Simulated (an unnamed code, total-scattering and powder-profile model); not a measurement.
# A powder scan of AlSn3B4

Simulated profile: kinematic lines, pseudo-Voigt shape with a Gaussian part from the instrument and a Lorentzian part 0.9λ/(D cos θ) + 4ε tan θ from the sample; no absorption or asymmetry.

Set-up: Cu Kα1+Kα2 X-rays, λ = 1.5406 Å (Kα1); 5° to 80° in steps of 0.013°; instrument width H² = U tan²θ + V tan θ + W with U = 0.00558, V = -0.00213, W = 0.00715 deg²; strongest peak 10000 counts, Poisson noise, background 1 % of it at low angle. The phase is pure AlSn3B4. A made-up structure: cell and coordinates come from a r2SCAN relaxation of a made-up starting structure. Peaks picked from the smoothed scan:

```tsv
2θ (°)	height	FWHM (°)
16.987	16.6	0.248
24.120	14.6	0.255
29.647	100.0	0.265
34.364	40.0	0.273
38.557	7.9	0.296
42.424	5.6	0.303
49.371	32.9	0.314
52.579	3.4	0.308
55.668	2.2	0.330
58.642	29.3	0.358
61.511	7.3	0.370
64.340	1.2	0.336
67.068	2.2	0.371
72.391	3.6	0.426
74.994	1.5	0.391
77.575	1.0	0.393
```

Picked widths are read at half the prominence, so those of peaks with close neighbours or at the end of the range are artefacts. Each line has a Kα2 partner, which isn't picked apart here.

Q: What cell do the peaks give, and how far can it be trusted?

On cubic axes (1/d² = (h² + k² + l²)/a²) the peaks free of neighbours at other d are 16.987° = 100, 24.120° = 110, 29.647° = 111, 34.364° = 200, 38.557° = 210, 42.424° = 211, 49.371° = 220, 52.579° = 221+300, 55.668° = 310, 58.642° = 311, 61.511° = 222, 67.068° = 321, 72.391° = 400. Least squares on the picked positions gives a = 5.2170 Å, r.m.s. 0.0096° in 2θ. The other picked peaks are weak, overlap or lie at the end of the range, and are left out of the fit. Where Kα1 and Kα2 aren't resolved the maximum lies above the Kα1 position, which biases the cell low.

The simulation used a = 5.2184 Å in P-43m, with crystallites of 40 nm; 16 lines above 0.2 % of the strongest lie in the range and 16 maxima were picked. The fitted edges miss the true ones by up to 0.0014 Å.

In the true structure no condition holds for general hkl: the lattice is primitive. The space group sets no further condition on zones or rows. Absences alone leave P23, Pm-3, P432, P-43m and Pm-3m; intensities must choose among them.

Run time: 41 s on 4 threads of Arm Neoverse V2, shared host (unnamed code, cell relaxation, r2SCAN, AlSn3B4, 8 atoms, k-mesh 6×6×6, cutoff 500 eV).

[Logs are printed without paths, hosts, clocks, repeated set-up lines and the standing remarks that a program may print on its own settings, such as how far it seeks lower states.]

[A formula made up here can match a known compound.]
